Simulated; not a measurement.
## Lattice dynamics of NaI(001) slab, 2 layers: modes at Γ

DFT PBE, scalar-relativistic, plane waves, PAW.

The cell comes from relaxations at this level that are not shown. The zone centre comes first: it holds the modes that light can see, as far as symmetry allows. The response to a homogeneous field gives the Born charges and the dielectric tensor.

Contents of input.yaml:

```yaml
crystal:
  lattice:
    - [3.1852101154, 3.1852101154, 0.0]
    - [-3.1852101154, 3.1852101154, 0.0]
    - [0.0, 0.0, 30.2699722]
  atoms:
    - { symbol: I, position: [0.5, 0.5, 0.2096104864] }
    - { symbol: I, position: [0.0, 0.0, 0.3267296164] }
    - { symbol: Na, position: [0.0, 0.0, 0.2212997027] }
    - { symbol: Na, position: [0.5, 0.5, 0.3150404001] }
  periodic: [true, true, false]
kpoints:
  mp_grid: { grid: [4, 4, 1] }
hamiltonian:
  xc: pbe
scf:
  occupations: { method: fixed }
output:
  eigenvalues: true
phonons:
  method: dfpt
  dielectric: true
```

Command:

```
dft run input.yaml --threads 8 --pin off --max-ram 14336MiB --backend cpu --events-out ev --progress --plain --runs-dir out
```

Q: Predict the largest born charge third of the trace and Born charge.

Neutrality makes the Born charges add up to zero. The most electronegative element, I, alone carries negative charge. Symmetry leaves 2 kinds of site among the 4 atoms, and equivalent atoms share their principal values.

A gap read on the k-mesh alone can miss the band edges.

Numbers from this step:

```yaml
gap_on_the_k_mesh: 3.919 eV
sum_rule_residual_before_enforcement: 5.97e-4 eV/Å²
miss_of_the_charge_sum_rule: 0.008303 e
estimated_error_of_the_dielectric_tensor: 0.003012
estimated_error_of_the_born_charges: 0.02158 e
highest_optical_mode_at_the_zone_centre_no_lo_to_term: 143.5 cm⁻¹
lowest_optical_zone_centre_mode: 33.12 cm⁻¹
largest_born_charge_third_of_the_trace: -0.9383 e
```

Without the LO-TO term. Patterns of degenerate modes are one choice out of their space. The modes at Γ (shares of kinetic energy by element, %):

```
mode  frequency (cm⁻¹)  symmetry  I %  Na %
   1               0.0  acoustic   85    15
   2               0.0  acoustic   85    15
   3               0.0  acoustic   85    15
   4              33.1        Eg   87    13
   5              33.1        Eg   87    13
   6              56.0       A1g   97     3
   7             108.9       A1g    3    97
   8             118.8        Eu   15    85
   9             118.8        Eu   15    85
  10             122.4        Eg   13    87
  11             122.4        Eg   13    87
  12             143.5       A2u   15    85
```

Displacements in mode 4 (33.1 cm⁻¹), the largest set to 1:
```
I1   0.45  1.00  0.00
I2  -0.45 -1.00  0.00
Na3  0.41  0.91  0.00
Na4 -0.41 -0.91  0.00
```

Displacements in mode 7 (108.9 cm⁻¹), the largest set to 1:
```
I1   0.00  0.00  0.08
I2   0.00  0.00 -0.08
Na3  0.00  0.00  1.00
Na4  0.00  0.00 -1.00
```

High-frequency dielectric tensor, averaged over the cell of height 30.3 Å or as lengthened by the program, vacuum included. Tensor:

```csv
,x,y,z
x,1.524,0,0
y,0,1.524,0
z,0,0,1.164
```

Born charge (rows field, columns displacement) (e), principal values of the symmetric part by kind of site:

```
atom  atoms with these values    low  middle   high   mean
  I1                        2  -1.25   -1.25  -0.32  -0.94
 Na3                        2   0.32    1.25   1.25   0.94
```

In full for I1:

```
-1.25  0.00  0.00
 0.00 -1.25  0.00
 0.00  0.00 -0.32
```

Transverse modes. Lines of the infrared spectrum (strongest = 100):

```
position (cm⁻¹)  label  relative intensity
             33     Eg                 0.0
             56    A1g                 0.0
            109    A1g                 0.0
            119     Eu                 100
            122     Eg                 0.0
            144    A2u                 3.2
```

Cost of the run (DFPT phonons, PBE, NaI, 4 atoms, k-mesh 4×4×1, cutoff 420 eV): 64 s of wall time on 8 threads of Arm Neoverse V1, shared host.

[Logs are printed without paths, hosts, clocks, repeated set-up lines and the standing remarks that a program may print on its own settings, such as how far it seeks lower states.]

[Hosts, paths, dates, database ids (printed as entryN), source tags and the programs' standing remarks are cut or masked in the printed files.]
